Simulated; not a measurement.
# Bands, cutoff and cost in G0W0 for In2S3 (alpha (ferroelectric) quintuple layer)

Wanted: a G0W0 gap for In2S3 (alpha (ferroelectric) quintuple layer) that is converged in bands and cutoff, or an estimate of the limit.

Main program and level: unnamed code; G0W0 on PBE, plane waves, PAW.

### 1. The structure

The cell holds 5 atoms: 3 S and 2 In. Its edges and angles: a = 3.928 Å, b = 3.928 Å, c = 36.000 Å, α = 90.0°, β = 90.0°, γ = 120.0°. Vacuum lies along c.

The structure was relaxed with PBE. The runs that relaxed it are not among those shown. The default PAW set here is soft_2. Its files were made with PBE. The Coulomb interaction is cut off across the vacuum.

### 2. 94 empty bands, screening to 19.5 eV

Now the one-shot GW correction: screening in the RPA, then the self-energy of the levels asked for.

File input.yaml:

```yaml
crystal:
  lattice:
    - [3.9280832381, 0.0, 0.0]
    - [-1.9640416191, 3.4018198724, 0.0]
    - [0.0, 0.0, 36.0]
  atoms:
    - { symbol: S, position: [0.0, 0.0, 0.5887208904] }
    - { symbol: In, position: [0.3333333333, 0.6666666667, 0.5569093653] }
    - { symbol: S, position: [0.3333333333, 0.6666666667, 0.489955579] }
    - { symbol: In, position: [0.6666666667, 0.3333333333, 0.4447571059] }
    - { symbol: S, position: [0.0, 0.0, 0.4112791096] }
  periodic: [true, true, false]
kpoints:
  mp_grid: { grid: [6, 6, 1] }
hamiltonian:
  xc: pbe
scf:
  occupations: { method: fixed }
gw:
  n_empty_bands: 94
  ecut_chi: 19.5
  qp_bands: [v2, c2]
  qp_kpoints: band_edges
  screening: { model: contour_deformation }
```

Run with:

```
$ dft run input.yaml --threads 8 --pin off --max-ram 17510MiB --backend cpu --events-out ev --progress --plain --runs-dir out
```

Numbers of over 12 decimals in the logs are rounded to 6 here.

Output:

```text
Engine: dft, x86_64-unknown-linux-gnu
Pseudopotentials: kind: paw
Pseudopotential: S, paw, valence charge 6, recommended cutoff 420 eV (normal), S.paw
Pseudopotential: In, paw, valence charge 13, recommended cutoff 420 eV (normal), In.paw
Functional definition: PBE
  parameter kappa = 0.804
  parameter beta = 0.066725
  exchange = pbe_x(kappa = kappa, mu = beta*pi^2/3)
  correlation = pbe_c(beta = beta)
Crystal: 5 atoms, lattice volume = 481.055 Å³
Basis set: ecut = 420 eV, 9529 PW (Γ)
Bands: 27, of which v1, the nominal top of the filled ones, is band 22 counted from 1 (21 counted from 0)
Symmetry: 6 space group operations
Space group: P3m1 (ITA 156), of the structure as read, at distance tolerance 7.8e-5 Å
k-points: 7 of 36 (time reversal used)
Non-local potential: S, projectors of the file, l = 0: 2, l = 1: 2, l = 2: 2
Non-local potential: In, projectors of the file, l = 0: 2, l = 1: 2, l = 2: 2, l = 3: 2
PAW form: soft (Blöchl's): semilocal exchange-correlation on the pseudo side does not see the compensation charge
PAW one-centre angular grid: S, 110 points (default); XC on 64 Gauss nodes
PAW one-centre angular grid: In, 590 points (default); XC on 64 Gauss nodes
Initial density: superposition of atomic densities (neutral atoms: chi_scale 0, normalization atom), corrected by the library's trained network
Initial wavefunctions: pseudopotential atomic-orbital guess
Functional: x = pbe(κ = 0.804, μ = 0.219515), c = pbe(β = 0.066725)
SCF iter   1: F=—  HF=-13904.572813 eV  |F-HF|=—  |Δ(HF+E_count)|=         —  Δρ=7.00e-4  dr2=7.18e-3  ethr=1.77e-3  ⟨swp⟩=7.1  Hψ=939  notcnv=0  defer=21
preconditioner: auto → Resta (q_TF=auto, 1.831 Å⁻¹)  ε∞=1.7  [insulator: Δε(μ)=1.194 eV  Ē_g=13.001 eV  n_scr=20 (ndim 8)  ℏωp=11.2 eV  f_vac=0.723  ε∞_Penn≈1.7  vacuum switching on, ρ_ref=1.2e-2 e/Å³]
SCF iter   2: F=—  HF=-13904.574934 eV  |F-HF|=—  |Δ(HF+E_count)|=   2.12e-3  Δρ=5.58e-4  dr2=1.44e-2  ethr=1.63e-5  ⟨swp⟩=4.3  Hψ=604  notcnv=0  defer=21
SCF iter   3: F=—  HF=-13904.573802 eV  |F-HF|=—  |Δ(HF+E_count)|=   1.13e-3  Δρ=2.55e-4  dr2=1.96e-3  ethr=1.63e-5  ⟨swp⟩=3.6  Hψ=248  notcnv=0  defer=21
SCF iter   4: F=—  HF=-13904.573952 eV  |F-HF|=—  |Δ(HF+E_count)|=   1.50e-4  Δρ=1.00e-4  dr2=1.50e-4  ethr=4.44e-6  ⟨swp⟩=2.0  Hψ=227  notcnv=0  defer=21
SCF iter   5: F=—  HF=-13904.574115 eV  |F-HF|=—  |Δ(HF+E_count)|=   1.62e-4  Δρ=5.26e-5  dr2=2.34e-5  ethr=3.42e-7  ⟨swp⟩=3.4  Hψ=361  notcnv=0  defer=21
SCF iter   6: F=—  HF=-13904.574138 eV  |F-HF|=—  |Δ(HF+E_count)|=   2.30e-5  Δρ=2.53e-5  dr2=2.83e-6  ethr=5.31e-8  ⟨swp⟩=2.6  Hψ=307  notcnv=0  defer=21
SCF iter   7: F=—  HF=-13904.574140 eV  |F-HF|=—  |Δ(HF+E_count)|=   2.52e-6  Δρ=6.83e-6  dr2=2.77e-7  ethr=6.42e-9  ⟨swp⟩=3.1  Hψ=426  notcnv=0  defer=21
SCF iter   8: F=-13904.574140 eV  HF=-13904.574140 eV  |F-HF|=4.34e-9  |Δ(HF+E_count)|=   7.61e-8  Δρ=2.02e-6  dr2=2.87e-8  ethr=2.27e-10  ⟨swp⟩=19.0  Hψ=1098  notcnv=0
SCF 1 converged in 8 iterations: F = -13904.574140 eV  dr2 = 2.87e-8
  greatest PAW one-centre occupation: 0.985 electrons in one spin orbital (limit 2), on the In atom at site 3 (counted from 0), in its partial waves of l = 2
NSCF: frozen V_eff on 7 k-points
G₀W₀ screening: q 1/7
[... further progress lines ...]
SCF converged after 8 iterations
Free energy (F): -13904.574140 eV
Harris-Foulkes:  -13904.574140 eV  (|F-HF|=4.34e-9)
Internal energy: -13904.574140 eV  (E = F + TS)
E sigma→0 (E₀):  -13904.574140 eV
Fermi energy:    -6.335244 eV
--- Per-component energies (eV) ---
  E_band       = -667.660134
  E_kinetic    = 803.993774
  E_local      = -85674.623570  (includes V_loc(G=0)·N_el)
  E_nonlocal   = 823.069591
  E_hartree    = 42232.889160
  E_xc         = -718.751633
  E_vxc        = -456.921710  (∫ρ·V_xc dr)
  E_paw        = -10115.625581  (= ΣΔE_a)
  E_vpaw       = -628.946530  (= ΣTr[D̂ρ^β])
  E_aug_tail   = 0.000057  (compensation charges beyond the density's cutoff)
  E_ewald      = 38744.474062
  E_smearing   = -0.000000  (= −TS)
  E_closure    = -0.000000  (closes the sum)
  Σ components = -13904.574140   (vs F -13904.574140, Δ=0.00e0)
--- Band table (eV; the first three rows and the last of 7) ---
  k-point 0: bands = [... 18 lower, -6.7152, -6.7152, -6.4116, -6.4116, -5.1724, -3.7083, -2.0898 (-2.0898°), -1.1166, ... 1 higher]
  k-point 1: bands = [... 18 lower, -7.2446, -7.1597, -6.7778, -6.3352, -4.3411, -3.0722, -2.0055 (-2.0055°), -1.2302, ... 1 higher]
  k-point 2: bands = [... 18 lower, -7.8755, -7.7443, -6.8059, -6.4055, -4.0617, -3.4858, -2.6836, -0.9171, ... 1 higher]
  k-point 6: bands = [... 18 lower, -8.3576, -8.2989, -7.6717, -6.4844, -3.4069, -3.2731, -1.8683, -0.9536, ... 1 higher]
  ° read free of the cell's end (the report's vacuum.weakly_bound_levels)
--- G₀W₀: contour deformation, 6 samples at zero and on the imaginary axis and 2 off it, 36 q-points, 94 empty bands' worth ---
  eigenvalues of the whole cell's RPA ε∞ on this k-mesh (on a slab, of 1 + 4πα/V) = 1.2106, 2.5278, 2.5278; static W/v taken at q = 0 is 0.561389
  gw.qp_kpoints: band_edges: 7 of 7 stored k-points solved, in 1 pass; an edge of the gap read off the rows below is read off those points alone
  `?` marks the rows in doubt; gw_qp.tsv's column doubts and the gw_qp event give each row's grounds
    ik  band        ε_KS         Σx   Σc(E_QP)       V_xc       Z   E_QP_lin       E_QP  E_QP is
     0    21     -6.4116   -18.6036     2.5154   -15.9678  0.7429    -6.5324    -6.5320  root
     0    22     -6.4116   -18.6036     2.5154   -15.9678  0.7429    -6.5324    -6.5320  root
     0    23     -5.1724   -10.1084    -2.3558   -13.5600  0.7841    -4.0296    -4.0765  root
     0    24     -3.7083   -10.0136    -2.7628   -14.0154  0.7839    -2.4201    -2.4692  root
     1    21     -6.7778   -17.5937     2.7346   -14.6386  0.7281    -7.0000    -6.9983  root
     1    22     -6.3352   -18.4428     2.5345   -15.7884  0.7463    -6.4556    -6.4552  root
     1    23     -4.3411   -10.5877    -2.5948   -14.4802  0.7757    -2.9907    -3.0433  root
     1    24     -3.0722   -10.4096    -2.8992   -14.6863  0.7710    -1.6208    -1.6946  root
     2    21     -6.8059   -17.5078     2.7819   -14.4948  0.7198    -7.0392    -7.0370  root
     2    22     -6.4055   -18.3879     2.5717   -15.6652  0.7456    -6.5571    -6.5565  root
     2    23     -4.0617    -9.6867    -2.8093   -13.8174  0.7792    -2.6760    -2.7402  root
     2    24     -3.4858    -9.5292    -2.8887   -13.7026  0.7760    -2.1376    -2.2011  root
     3    21     -6.7878   -17.4590     2.7951   -14.4284  0.7181    -7.0255    -7.0233  root
     3    22     -6.4608   -18.3801     2.5928   -15.6195  0.7448    -6.6293    -6.6285  root
     3    23     -4.2469    -9.3546    -2.7442   -13.3517  0.7827    -2.9464    -2.9941  root
     3    24     -3.7981    -9.6274    -2.7833   -13.6976  0.7795    -2.4522    -2.5113  root
     4    21     -6.9314   -17.8809     2.5706   -15.1292  0.7348    -7.1136    -7.1125  root
     4    22     -6.6220   -17.6761     2.7197   -14.7269  0.7315    -6.8534    -6.8516  root
     4    23     -3.7057   -10.9150    -2.8690   -15.2403  0.7675    -2.1610    -2.2494  root
     4    24     -3.0154    -9.9069    -2.9670   -14.2191  0.7676    -1.5957    -1.6702  root
     5    21     -7.1866   -17.7066     2.6430   -14.8429  0.7277    -7.4095    -7.4072  root
     5    22     -6.5421   -17.7078     2.7465   -14.7379  0.7293    -6.7672    -6.7655  root
     5    23     -3.6198   -10.3082    -2.8694   -14.5967  0.7725    -2.1194    -2.2007  root
     5    24     -3.3843    -9.5928    -2.8818   -13.7563  0.7733    -2.0380    -2.1026  root
     6    21     -7.6717   -17.7181     2.6122   -14.8820  0.7277    -7.8982    -7.8956  root
     6    22     -6.4844   -17.7127     2.7834   -14.7092  0.7275    -6.7063    -6.7046  root
     6    23     -3.4069    -8.8272    -2.8693   -12.8605  0.7774    -2.1796    -2.2430  root ?
     6    24     -3.2731   -10.5175    -3.0875   -15.1146  0.7668    -1.6592    -1.7635  root ?
```

The job ended after 17 s (8 threads of Intel Xeon 6975P-C (Granite Rapids), shared host; peak memory 2 GiB; 1.9 min of CPU time).

Reading the cycles: dr2 is the Hartree energy of the density residual (eV), the measure of convergence; HF is the Harris–Foulkes estimate of the energy, which meets the free energy F at convergence.

This step gave:

* bands summed: 116
* plane waves in the screening matrix: 115
* q-points in the mesh: 36
* G0W0 gap on the mesh: 2.379 eV
* k of the valence top: 0, 0.1667, 0
* k of the conduction bottom: 0, 0, 0
* starting gap on the mesh: 1.163 eV
* Z at the valence top: 0.7463
* Z at the conduction bottom: 0.7841
* least direct G0W0 gap on the computed points: 2.455 eV

The gap on the mesh goes from 1.16 eV to 2.38 eV, a correction of +1.22 eV. Between the two edge states, bare exchange in place of the xc potential would open the gap by 6.11 eV, and correlation takes back 4.89 eV.

### 3. 266 empty bands, screening to 39 eV

Another rung: the empty bands reach about as high as the screening cutoff, so the two stay in balance.

Changes to input.yaml since step 2:

```diff
@@ -19,4 +19,4 @@
 gw:
-  n_empty_bands: 94
-  ecut_chi: 19.5
+  n_empty_bands: 266
+  ecut_chi: 39.0
   qp_bands: [v2, c2]
```

Output:

```text
[...]
Crystal: 5 atoms, lattice volume = 481.055 Å³
Basis set: ecut = 420 eV, 9529 PW (Γ)
Bands: 27, of which v1, the nominal top of the filled ones, is band 22 counted from 1 (21 counted from 0)
Symmetry: 6 space group operations
[...]
k-points: 7 of 36 (time reversal used)
[...]
SCF iter   1: F=—  HF=-13904.572813 eV  |F-HF|=—  |Δ(HF+E_count)|=         —  Δρ=7.00e-4  dr2=7.18e-3  ethr=1.77e-3  ⟨swp⟩=7.1  Hψ=939  notcnv=0  defer=21
[...]
SCF iter   8: F=-13904.574140 eV  HF=-13904.574140 eV  |F-HF|=4.34e-9  |Δ(HF+E_count)|=   7.61e-8  Δρ=2.02e-6  dr2=2.87e-8  ethr=2.27e-10  ⟨swp⟩=19.0  Hψ=1098  notcnv=0
SCF 1 converged in 8 iterations: F = -13904.574140 eV  dr2 = 2.87e-8
[...]
NSCF: frozen V_eff on 7 k-points
G₀W₀ screening: q 1/7
[... further progress lines ...]
SCF converged after 8 iterations
Free energy (F): -13904.574140 eV
[...]
Internal energy: -13904.574140 eV  (E = F + TS)
E sigma→0 (E₀):  -13904.574140 eV
Fermi energy:    -6.335244 eV
[...]
--- Band table (eV; the first three rows and the last of 7) ---
  k-point 0: bands = [... 18 lower, -6.7152, -6.7152, -6.4116, -6.4116, -5.1724, -3.7083, -2.0898 (-2.0898°), -1.1166, ... 1 higher]
  k-point 1: bands = [... 18 lower, -7.2446, -7.1597, -6.7778, -6.3352, -4.3411, -3.0722, -2.0055 (-2.0055°), -1.2302, ... 1 higher]
  k-point 2: bands = [... 18 lower, -7.8755, -7.7443, -6.8059, -6.4055, -4.0617, -3.4858, -2.6836, -0.9171, ... 1 higher]
  k-point 6: bands = [... 18 lower, -8.3576, -8.2989, -7.6717, -6.4844, -3.4069, -3.2731, -1.8683, -0.9536, ... 1 higher]
  ° read free of the cell's end (the report's vacuum.weakly_bound_levels)
[...]
bands read: the sum over 288 bands ends inside a degenerate multiplet in 1 slot, whose members it reads at an even weight; the widest, k=0: bands 288 to 289 (counted from 1) at 1/2 each
[...]
0    21     -6.4116   -18.6036     2.3398   -15.9678  0.7330    -6.7101    -6.7076  root
     0    22     -6.4116   -18.6036     2.3398   -15.9678  0.7330    -6.7101    -6.7076  root
     0    23     -5.1724   -10.1084    -2.6202   -13.5600  0.7760    -4.3243    -4.3410  root
     0    24     -3.7083   -10.0136    -3.0759   -14.0154  0.7767    -2.7590    -2.7823  root
     1    21     -6.7778   -17.5937     2.5760   -14.6386  0.7191    -7.1624    -7.1568  root
     1    22     -6.3352   -18.4428     2.3569   -15.7884  0.7361    -6.6352    -6.6327  root
     1    23     -4.3411   -10.5877    -2.9071   -14.4802  0.7666    -3.3248    -3.3556  root
     1    24     -3.0722   -10.4096    -3.2420   -14.6863  0.7625    -1.9977    -2.0374  root
[...]
5    24     -3.3843    -9.5928    -3.1883   -13.7563  0.7653    -2.3756    -2.4092  root
     6    21     -7.6717   -17.7181     2.4497   -14.8820  0.7210    -8.0655    -8.0581  root
     6    22     -6.4844   -17.7127     2.6178   -14.7092  0.7179    -6.8756    -6.8702  root
     6    23     -3.4069    -8.8272    -3.1515   -12.8605  0.7705    -2.5005    -2.5251  root
     6    24     -3.2731   -10.5175    -3.4349   -15.1146  0.7577    -2.0429    -2.1109  root ?
```

Run time: 74 s. Hardware: 8 threads; peak memory 5.9 GiB; 6.6 min of CPU time.

Numbers from this step:

* bands summed: 288
* plane waves in the screening matrix: 217
* q-points in the mesh: 36
* G0W0 gap on the mesh: 2.292 eV
* k of the valence top: 0, 0.1667, 0
* k of the conduction bottom: 0, 0, 0
* starting gap on the mesh: 1.163 eV
* Z at the valence top: 0.7361
* Z at the conduction bottom: 0.7760
* least direct G0W0 gap on the computed points: 2.367 eV

Against the run with 6×6×1 mesh, 94 empty bands, screening to 19.5 eV, the gap moves by −0.09 eV.

### 4. 572 empty bands, screening to 65 eV

Changes to input.yaml since step 3:

```diff
@@ -18,5 +18,6 @@
   occupations: { method: fixed }
+  convergence: { dr2_threshold: 1.0e-10 }
 gw:
-  n_empty_bands: 266
-  ecut_chi: 39.0
+  n_empty_bands: 572
+  ecut_chi: 65.0
   qp_bands: [v2, c2]
```

Output:

```text
[...]
Crystal: 5 atoms, lattice volume = 481.055 Å³
Basis set: ecut = 420 eV, 9529 PW (Γ)
Bands: 27, of which v1, the nominal top of the filled ones, is band 22 counted from 1 (21 counted from 0)
Symmetry: 6 space group operations
[...]
k-points: 7 of 36 (time reversal used)
[...]
1    24     -3.0722   -10.4096    -3.4991   -14.6863  0.7585    -2.2752    -2.2945  root
[...]
6    21     -7.6718   -17.7181     2.2577   -14.8820  0.7162    -8.2670    -8.2501  root
     6    22     -6.4845   -17.7127     2.4178   -14.7092  0.7120    -7.0838    -7.0702  root
     6    23     -3.4069    -8.8273    -3.3706   -12.8606  0.7679    -2.7324    -2.7443  root
     6    24     -3.2731   -10.5175    -3.6821   -15.1146  0.7536    -2.3284    -2.3581  root
[key lines of the parts left out:]
SCF converged after 11 iterations
Free energy (F): -13904.574140 eV
Fermi energy:    -6.335287 eV
```

Run time: 2.8 min. Hardware: 8 threads; peak memory 13 GiB.

This step gave:

| Item | Value |
| --- | --- |
| bands summed | 594 |
| plane waves in the screening matrix | 605 |
| G0W0 gap on the mesh | 2.320 eV |
| k of the valence top | 0, 0.1667, 0 |
| k of the conduction bottom | 0, 0, 0 |
| starting gap on the mesh | 1.163 eV |
| least direct G0W0 gap on the computed points | 2.390 eV |

Against the run with 6×6×1 mesh, 266 empty bands, screening to 39 eV, the gap moves by +0.03 eV.

(Part 1 of 2 ends here.)

[Paths, hosts, dates, memory and timing lines, banners, echoed tables and standing remarks are left out of the program output.]

[Logs are printed without paths, hosts, clocks, repeated set-up lines and the standing remarks that a program may print on its own settings, such as how far it seeks lower states.]

[Runs of the session that timed out or met a known fault of the program may be left out.]

[Cells called generated may have been cut or substituted from an entry of the Crystallography Open Database or the Materials Project.]

[Hosts, paths, dates, database ids (printed as entryN), source tags and the programs' standing remarks are cut or masked in the printed files.]
